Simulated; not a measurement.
## KTiS2 in the alpha-NaFeO2 structure: trends of the computed U

Linear response gives U from how a shell's filling answers a small shift of its potential. The runs below do this for KTiS2 in the alpha-NaFeO2 structure.

Calculated with an electronic-structure code; functionals named at each step; plane waves, U on orthogonalised atomic orbitals unless named otherwise, collinear spin, no spin–orbit coupling.

Most raw output is cut from this account.

### 1. The starting structure

Symmetry: R-3m, No. 166, trigonal system. The conventional cell has a = 3.598 Å, b = 3.598 Å, c = 20.838 Å, α = 90.00°, β = 90.00°, γ = 120.00°. Nearest to K lie 6 S at 2.97 Å. Ti has 6 S at 2.48 Å nearest. S has 3 Ti at 2.48 Å and 3 K at 2.97 Å nearest. alpha-NaFeO2 prototype, lattice guessed from radii. Farther neighbours and most contacts between anions are not listed.

Structure file:

```cif
data_structure
_symmetry_space_group_name_H-M 'R-3m:H'
_symmetry_Int_Tables_number 166
_cell_length_a 3.5985
_cell_length_b 3.5985
_cell_length_c 20.8379
_cell_angle_alpha 90.000
_cell_angle_beta 90.000
_cell_angle_gamma 120.000
_cell_volume 233.68
loop_
_atom_site_label
_atom_site_type_symbol
_atom_site_symmetry_multiplicity
_atom_site_Wyckoff_symbol
_atom_site_fract_x
_atom_site_fract_y
_atom_site_fract_z
_atom_site_occupancy
K1 K 3 a 0.00000 0.00000 0.00000 1
Ti1 Ti 3 b 0.33333 0.66667 0.16667 1
S1 S 6 c 0.00000 0.00000 0.23142 1
```

This cell was built for the study (alpha-NaFeO2 prototype, lattice guessed from radii), not taken from an experiment; the compound need not form in this structure.

The parent cell was relaxed beforehand under LDA with U = 3 eV on Ti d, ortho-atomic projectors, D3(BJ) dispersion, from parallel moments.

### 2. Choosing the state

The response depends on the magnetic state, so a state is chosen first, with a typed U.

2 starts were run under PBEsol with U = 2.94 eV on Ti d, ortho-atomic projectors; the lowest per atom is taken, and its run is shown. Energies are taken at zero occupation width.

input.yaml reads:

```yaml
crystal:
  lattice:
    - [1.799228054, 1.038784801, 6.94598067]
    - [-1.799228054, 1.038784801, 6.94598067]
    - [0.0, -2.077569602, 6.94598067]
  atoms:
    - { symbol: K, position: [0.0, 0.0, 0.0] }
    - { symbol: Ti, position: [0.5, 0.5, 0.5], spin: 1.0 }
    - { symbol: S, position: [0.231424839, 0.231424839, 0.231424839] }
    - { symbol: S, position: [0.768575161, 0.768575161, 0.768575161] }
magnetization:
  spin_polarized: true
kpoints:
  mp_grid: { grid: [8, 8, 8] }
hamiltonian:
  xc: pbesol
  hubbard:
    sites: [{ species: Ti, l: d, u_eff: 2.94 }]
    projectors: ortho-atomic
scf:
  occupations: { method: fermi_dirac, width: 0.05 }
output:
  eigenvalues: true
```

The run is started by

```sh
$ dft run input.yaml --threads 4 --pin off --max-ram 8192MiB --backend cpu --events-out ev --progress --plain --runs-dir out
```

Wall time 30 s (4 threads of Arm Neoverse V1, shared host); peak memory 1.4 GiB; 1.9 min of CPU time.

```
                     start  atoms        final state  energy (meV an atom)
                parallel +      4      ferromagnetic                   0.0
compensated q=(0,0,1/2) +−      8  antiferromagnetic                   1.8
```

Spin moment in the sphere by atom:

```
atom  spin moment in the sphere (μB)
  K1                           0.003
 Ti2                           0.801
  S3                          -0.019
  S4                          -0.019
```

Spin density of the compensated q=(0,0,1/2) +− start:

Spin density in the ac plane at fractional y = 0.000, with atoms of K within 0.2 Å of it.

Ten even steps from '_' (-7.66 × 1e-3 e/Å³) to '@' (7.60 × 1e-3 e/Å³), each cell a mean:
```
++======++++++++--::::--==++++======++++
++++======++++****==::____::--==++======
==========++++++**%%##==::____::==++++==
++==========++++++**##@@%%**++::..::==++
****++==========++++++**####@@@@**--::==
--**%%##++==========++++++++++##@@%%++::
--::++@@@@##**++++++++============**##**
++==::::++@@%%%%%%**++++++==========++++
++++==::....--++##@@##**++++++==========
====++====::____..--####**++++==========
++++====++++==::....::==****++++======++
++++++======++++++==------++++++++======
==++++++========**####**++====++++++====
==++++++++====----++##@@@@##**++==++++++
++++++++++++====--..::++##@@@@%%**++==++
==++++++++++++====--::__..--==##%%##++==
----==++++++++++++====--::::____--**##++
**--..::==++++++++++++========--__..==##
**##==____::--========++++++++++++--::--
==++####==__......--======++++++++++====
====++##%%%%**==::__::--====++++++++++++
++++==++++##@@@@%%**::::--====++++++++++
==++++++====++##%%%%##++----====++++++==
======++++++======++******========++++++
```
Columns run along a (7.3 Å), rows up along c (14.5 Å). Atoms in or near the plane, at fractional coordinates: K at (0.00, 0.00), K at (0.00, 0.50).

### 3. PBE, q-mesh 2×2×2

A mesh of wavevectors stands for a supercell in which the shifted site is farther from its images.

Changes to input.yaml since step 2:

```diff
@@ -7,3 +7,3 @@
     - { symbol: K, position: [0.0, 0.0, 0.0] }
-    - { symbol: Ti, position: [0.5, 0.5, 0.5], spin: 1.0 }
+    - { symbol: Ti, position: [0.5, 0.5, 0.5], spin: 0.9 }
     - { symbol: S, position: [0.231424839, 0.231424839, 0.231424839] }
@@ -13,8 +13,9 @@
 kpoints:
-  mp_grid: { grid: [8, 8, 8] }
+  mp_grid: { grid: [6, 6, 6] }
 hamiltonian:
-  xc: pbesol
+  xc: pbe
   hubbard:
-    sites: [{ species: Ti, l: d, u_eff: 2.94 }]
+    sites: [{ species: Ti, l: d, u_eff: linear-response }]
     projectors: ortho-atomic
+    lr: { qmesh: [2, 2, 2] }
 scf:
```

Elapsed: 68 s, on 4 threads; peak memory 0.8 GiB.

The response of each shell:

```
site  electrons  χ₀ (1/eV)  χ (1/eV)  U (eV)
 Ti2      2.784     -1.772   -0.1931    4.60
```

For Ti2 the on-site elements alone give 1/χ₀ − 1/χ = 4.62 eV, the inverses of the full matrices 4.49 eV, and the program reports 4.60 eV, after an interpolation towards a dense mesh that it makes on unshifted meshes and on single cells of several shells. The state, moments and gap printed next belong to the closing SCF at this U.

Numbers from this step:

* magnetization: 1 μB
* final state: ferromagnetic
* largest moment: 0.838 μB

U on Ti is 4.60 eV.

The run warns that the state on which the response was measured is in doubt.

### 4. PBEsol, q-mesh 2×2×2

U mends what the functional lacks, so it depends on the functional.

Changes to input.yaml since step 3:

```diff
@@ -15,3 +15,3 @@
 hamiltonian:
-  xc: pbe
+  xc: pbesol
   hubbard:
```

The job ended after 67 s (4 threads; peak memory 0.8 GiB; 4.3 min of CPU time).

Site by site:

```
site  electrons  χ₀ (1/eV)  χ (1/eV)  U (eV)
 Ti2      2.800     -1.753   -0.1931    4.60
```

For Ti2 the on-site elements alone give 1/χ₀ − 1/χ = 4.61 eV, the inverses of the full matrices 4.49 eV, and the program reports 4.60 eV, after an interpolation towards a dense mesh that it makes on unshifted meshes and on single cells of several shells. The state, moments and gap printed next belong to the closing SCF at this U.

Read from the output:

```
magnetization  : 1 μB
final state    : ferromagnetic
largest moment : 0.835 μB
```

U on Ti is 4.60 eV here against 4.60 eV (-0.1 %) in the run that differs in the functional alone (PBE, q-mesh 2×2×2), at 0.98 times its CPU time.

The run warns that the state on which the response was measured is in doubt.

### 5. PBE, q-mesh 2×2×2, 0.25 holes a magnetic atom

Added charge changes the screening, and the filling of the shell where it goes there.

Changes to input.yaml since step 4:

```diff
@@ -12,2 +12,3 @@
   spin_polarized: true
+total_charge: 0.25
 kpoints:
@@ -15,3 +16,3 @@
 hamiltonian:
-  xc: pbesol
+  xc: pbe
   hubbard:
@@ -21,3 +22,3 @@
 scf:
-  occupations: { method: fermi_dirac, width: 0.05 }
+  occupations: { method: fermi_dirac, width: 0.1 }
 output:
```

The job ended after 1.9 min (4 threads; peak memory 1.1 GiB).

Bare and screened response, and U:

```
site  electrons  χ₀ (1/eV)  χ (1/eV)  U (eV)
 Ti2      2.698     -1.612   -0.1878    4.69
```

For Ti2 the on-site elements alone give 1/χ₀ − 1/χ = 4.70 eV, the inverses of the full matrices 4.59 eV, and the program reports 4.69 eV, after an interpolation towards a dense mesh that it makes on unshifted meshes and on single cells of several shells. The state, moments and gap printed next belong to the closing SCF at this U.

Read from the output:

```
magnetization  : 0.774 μB
final state    : ferromagnetic
largest moment : 0.749 μB
```

U on Ti is 4.69 eV. No earlier run differs from this one in a single respect, so no shift is read off.

The run warns that the state on which the response was measured is in doubt.

### 6. PBE, q-mesh 2×2×2, 0.25 electrons a magnetic atom

Changes to input.yaml since step 5:

```diff
@@ -12,3 +12,3 @@
   spin_polarized: true
-total_charge: 0.25
+total_charge: -0.25
 kpoints:
```

The job ended after 1.8 min (4 threads; peak memory 1.2 GiB).

Bare and screened response, and U:

```
site  electrons  χ₀ (1/eV)  χ (1/eV)  U (eV)
 Ti2      2.876     -1.885   -0.1950    4.58
```

For Ti2 the on-site elements alone give 1/χ₀ − 1/χ = 4.60 eV, the inverses of the full matrices 4.46 eV, and the program reports 4.58 eV, after an interpolation towards a dense mesh that it makes on unshifted meshes and on single cells of several shells. The state, moments and gap printed next belong to the closing SCF at this U.

Numbers from this step:

| Quantity | Value |
| --- | --- |
| magnetization | 1.25 μB |
| final state | ferromagnetic |
| largest moment | 0.994 μB |

U on Ti is 4.58 eV here against 4.69 eV (-2 %) in the run that differs in the filling alone (PBE, q-mesh 2×2×2, 0.25 holes a magnetic atom), at 0.96 times its CPU time.

The run warns that the state on which the response was measured is in doubt.

### 7. PBE, q-mesh 2×2×2, from U = 1.5 eV

The response is now measured on a state that already has a U. Where the value that comes out equals the one put in, U is self-consistent.

input.yaml, the sections that differ from step 6:

```yaml
hamiltonian:
  xc: pbe
  hubbard:
    sites: [{ species: Ti, l: d, u_eff: linear-response, starting_u: 1.5 }]
    projectors: ortho-atomic
    lr: { qmesh: [2, 2, 2] }
scf:
  occupations: { method: fermi_dirac, width: 0.05 }
# crystal, magnetization, kpoints, output: as in step 6
# total_charge: removed
```

The job ended after 59 s (4 threads; peak memory 0.8 GiB; 3.8 min of CPU time).

Site by site:

```
site  electrons  χ₀ (1/eV)  χ (1/eV)  U (eV)
 Ti2      2.691    -0.7132   -0.1740    4.31
```

For Ti2 the on-site elements alone give 1/χ₀ − 1/χ = 4.35 eV, the inverses of the full matrices 4.25 eV, and the program reports 4.31 eV, after an interpolation towards a dense mesh that it makes on unshifted meshes and on single cells of several shells. The state, moments and gap printed next belong to the closing SCF at this U.

Numbers from this step:

```yaml
magnetization: 1 μB
final_state: ferromagnetic
largest_moment: 0.833 μB
```

U on Ti is 4.31 eV here against 4.60 eV (-6 %) in the run that differs in the starting U alone (PBE, q-mesh 2×2×2), at 0.87 times its CPU time.

### 8. LDA, q-mesh 2×2×2

Changes to input.yaml since step 7:

```diff
@@ -15,5 +15,5 @@
 hamiltonian:
-  xc: pbe
+  xc: lda
   hubbard:
-    sites: [{ species: Ti, l: d, u_eff: linear-response, starting_u: 1.5 }]
+    sites: [{ species: Ti, l: d, u_eff: linear-response }]
     projectors: ortho-atomic
```

Wall time 64 s (4 threads); peak memory 0.8 GiB; 4.2 min of CPU time.

Site by site:

```
site  electrons  χ₀ (1/eV)  χ (1/eV)  U (eV)
 Ti2      2.823     -1.798   -0.1914    4.66
```

For Ti2 the on-site elements alone give 1/χ₀ − 1/χ = 4.67 eV, the inverses of the full matrices 4.55 eV, and the program reports 4.66 eV, after an interpolation towards a dense mesh that it makes on unshifted meshes and on single cells of several shells. The state, moments and gap printed next belong to the closing SCF at this U.

Read from the output:

```yaml
magnetization: 1 μB
final_state: ferromagnetic
largest_moment: 0.832 μB
```

U on Ti is 4.66 eV here against 4.60 eV (+1 %) in the run that differs in the functional alone (PBEsol, q-mesh 2×2×2), at 0.96 times its CPU time.

The run warns that the state on which the response was measured is in doubt.

### 9. PBE, q-mesh 2×2×2, from U = 4.5 eV

Changes to input.yaml since step 8:

```diff
@@ -15,5 +15,5 @@
 hamiltonian:
-  xc: lda
+  xc: pbe
   hubbard:
-    sites: [{ species: Ti, l: d, u_eff: linear-response }]
+    sites: [{ species: Ti, l: d, u_eff: linear-response, starting_u: 4.5 }]
     projectors: ortho-atomic
```

It took 50 s on 4 threads; peak memory 0.81 GiB; 3.2 min of CPU time.

Bare and screened response, and U:

```
site  electrons  χ₀ (1/eV)  χ (1/eV)  U (eV)
 Ti2      2.510    -0.3645   -0.1508    3.89
```

For Ti2 the on-site elements alone give 1/χ₀ − 1/χ = 3.89 eV, the inverses of the full matrices 3.88 eV, and the program reports 3.89 eV. The state, moments and gap printed next belong to the closing SCF at this U.

Numbers from this step:

```yaml
magnetization: 1 μB
final_state: ferromagnetic
largest_moment: 0.825 μB
```

U on Ti is 3.89 eV here against 4.31 eV (-10 %) in the run that differs in the starting U alone (PBE, q-mesh 2×2×2, from U = 1.5 eV), at 0.83 times its CPU time.

### 10. PBE, q-mesh 2×2×2, from U = 6 eV

Changes to input.yaml since step 9:

```diff
@@ -17,3 +17,3 @@
   hubbard:
-    sites: [{ species: Ti, l: d, u_eff: linear-response, starting_u: 4.5 }]
+    sites: [{ species: Ti, l: d, u_eff: linear-response, starting_u: 6.0 }]
     projectors: ortho-atomic
```

Wall time 50 s (4 threads); peak memory 0.8 GiB; 3.2 min of CPU time.

Site by site:

```
site  electrons  χ₀ (1/eV)  χ (1/eV)  U (eV)
 Ti2      2.433    -0.3311   -0.1458    3.84
```

For Ti2 the on-site elements alone give 1/χ₀ − 1/χ = 3.84 eV, the inverses of the full matrices 3.84 eV, and the program reports 3.84 eV. The state, moments and gap printed next belong to the closing SCF at this U.

This step gave:

* magnetization: 1 μB
* final state: ferromagnetic
* largest moment: 0.825 μB

U on Ti is 3.84 eV here against 3.89 eV (-1 %) in the run that differs in the starting U alone (PBE, q-mesh 2×2×2, from U = 4.5 eV), at 1.0 times its CPU time.

### 11. PBE, q-mesh 2×2×2, isotropic strain to volume × 0.92

A change of volume alters both the overlap and the screening, so U need not stay put.

The cell differs from that of the last finished run.

input.yaml, the sections that differ from step 10:

```yaml
crystal:
  lattice:
    - [1.7499091011, 1.0103104903, 6.7555831868]
    - [-1.7499091011, 1.0103104903, 6.7555831868]
    - [0.0, -2.0206209806, 6.7555831868]
  atoms:
    - { symbol: K, position: [0.0, 0.0, 0.0] }
    - { symbol: Ti, position: [0.5, 0.5, 0.5], spin: 0.9 }
    - { symbol: S, position: [0.231424839, 0.231424839, 0.231424839] }
    - { symbol: S, position: [0.768575161, 0.768575161, 0.768575161] }
hamiltonian:
  xc: pbe
  hubbard:
    sites: [{ species: Ti, l: d, u_eff: linear-response }]
    projectors: ortho-atomic
    lr: { qmesh: [2, 2, 2] }
# magnetization, kpoints, scf, output: as in step 10
```

Wall time 54 s (4 threads); peak memory 0.78 GiB.

The response of each shell:

```
site  electrons  χ₀ (1/eV)  χ (1/eV)  U (eV)
 Ti2      2.878     -1.524   -0.1928    4.52
```

For Ti2 the on-site elements alone give 1/χ₀ − 1/χ = 4.53 eV, the inverses of the full matrices 4.42 eV, and the program reports 4.52 eV, after an interpolation towards a dense mesh that it makes on unshifted meshes and on single cells of several shells. The state, moments and gap printed next belong to the closing SCF at this U.

This step gave:

```yaml
magnetization: 1 μB
final_state: ferromagnetic
largest_moment: 0.795 μB
```

U on Ti is 4.52 eV here against 4.60 eV (-2 %) in the run that differs in the volume alone (PBE, q-mesh 2×2×2), at 0.79 times its CPU time.

The run warns that the state on which the response was measured is in doubt.

### 12. PBE, q-mesh 2×2×2, isotropic strain to volume × 1.08

The cell differs from that of the last finished run.

Changes to input.yaml since step 11:

```diff
@@ -2,5 +2,5 @@
   lattice:
-    - [1.7499091011, 1.0103104903, 6.7555831868]
-    - [-1.7499091011, 1.0103104903, 6.7555831868]
-    - [0.0, -2.0206209806, 6.7555831868]
+    - [1.845982017, 1.0657782141, 7.1264759231]
+    - [-1.845982017, 1.0657782141, 7.1264759231]
+    - [0.0, -2.1315564282, 7.1264759231]
   atoms:
```

Run time: 64 s. Hardware: 4 threads; peak memory 0.86 GiB.

Site by site:

```
site  electrons  χ₀ (1/eV)  χ (1/eV)  U (eV)
 Ti2      2.700     -1.898   -0.1911    4.68
```

For Ti2 the on-site elements alone give 1/χ₀ − 1/χ = 4.71 eV, the inverses of the full matrices 4.57 eV, and the program reports 4.68 eV, after an interpolation towards a dense mesh that it makes on unshifted meshes and on single cells of several shells. The state, moments and gap printed next belong to the closing SCF at this U.

This step gave:

| Item | Value |
| --- | --- |
| magnetization | 1 μB |
| final state | ferromagnetic |
| largest moment | 0.878 μB |

U on Ti is 4.68 eV here against 4.52 eV (+4 %) in the run that differs in the volume alone (PBE, q-mesh 2×2×2, isotropic strain to volume × 0.92), at 1.2 times its CPU time.

The run warns that the state on which the response was measured is in doubt.

### 13. PBE, q-mesh 2×2×2, isotropic strain to volume × 1.04

The cell differs from that of the last finished run.

Changes to input.yaml since step 12:

```diff
@@ -2,5 +2,5 @@
   lattice:
-    - [1.845982017, 1.0657782141, 7.1264759231]
-    - [-1.845982017, 1.0657782141, 7.1264759231]
-    - [0.0, -2.1315564282, 7.1264759231]
+    - [1.8229048225, 1.0524545897, 7.0373856346]
+    - [-1.8229048225, 1.0524545897, 7.0373856346]
+    - [0.0, -2.1049091794, 7.0373856346]
   atoms:
```

Wall time 65 s (4 threads); peak memory 0.83 GiB.

Bare and screened response, and U:

```
site  electrons  χ₀ (1/eV)  χ (1/eV)  U (eV)
 Ti2      2.739     -1.824   -0.1924    4.63
```

For Ti2 the on-site elements alone give 1/χ₀ − 1/χ = 4.65 eV, the inverses of the full matrices 4.52 eV, and the program reports 4.63 eV, after an interpolation towards a dense mesh that it makes on unshifted meshes and on single cells of several shells. The state, moments and gap printed next belong to the closing SCF at this U.

Numbers from this step:

* magnetization: 1 μB
* final state: ferromagnetic
* largest moment: 0.858 μB

U on Ti is 4.63 eV here against 4.68 eV (-1 %) in the run that differs in the volume alone (PBE, q-mesh 2×2×2, isotropic strain to volume × 1.08), at 1.0 times its CPU time.

The run warns that the state on which the response was measured is in doubt.

[end of part 1 of 2]

[Logs and program files are shortened in this print: banners, set-up blocks, solver, clock and traceback lines can be left out without a mark of their own.]

[Logs are printed without paths, hosts, clocks, repeated set-up lines and the standing remarks that a program may print on its own settings, such as how far it seeks lower states.]

[Hosts, paths, dates, database ids (printed as entryN), source tags and the programs' standing remarks are cut or masked in the printed files.]

[Where a cell is said to come from a database of computed structures, the database is the Materials Project.]
